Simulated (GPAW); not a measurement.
Computed results, one entry a study.

```xyz
5
Lattice="2.489 0.000 0.000 1.245 2.156 0.000 0.000 0.000 24.103" Properties=species:S:1:pos:R:3 subject="Si/Ni(111): simulated STM images" method="GPAW, PAW setups; slab in vacuum (and 1 further level or step)" program="GPAW 26.7.0" settings_of_one_run="mode pw, cutoff 400 eV, PBE, k mesh (14, 14), fermi-dirac smearing, smearing width 0.1 eV, nbands 200, dipole on, probe 5.8 Å, height 3 Å, STM (-1, 1) V, collinear spin, starting moments 0.7 0.7 0.7 0.7 0 μB" cost="3 runs, 46 min in all on 1 thread of Arm Neoverse V2, shared host (the runs of this entry)" notes="The images are of Tersoff-Hamann type: an s-wave tip, no tip-sample forces, heights closer than in a microscope. One magnetic start was tried; another order may lie lower. The in-plane lattice was kept as typed, which isn’t the functional’s own and leaves some strain; spin-orbit coupling and temperature are left out." work_function_upper_and_lower_face="4.420 and 5.114 eV" dipole_along_the_normal="0.0208 e Å" corrugation_at_minus_1_v="0.0976 Å" corrugation_at_1_v="0.119 Å"
Ni    0.000    0.000    8.000
Ni    1.245    0.719   10.032
Ni    2.489    1.437   12.062
Ni    0.000    0.000   14.137
Si    2.489    1.437   16.084
```

[Logs are printed without paths, hosts, clocks, repeated set-up lines and the standing remarks that a program may print on its own settings, such as how far it seeks lower states.]

[Hosts, paths, dates, database ids (printed as entryN), source tags and the programs' standing remarks are cut or masked in the printed files.]
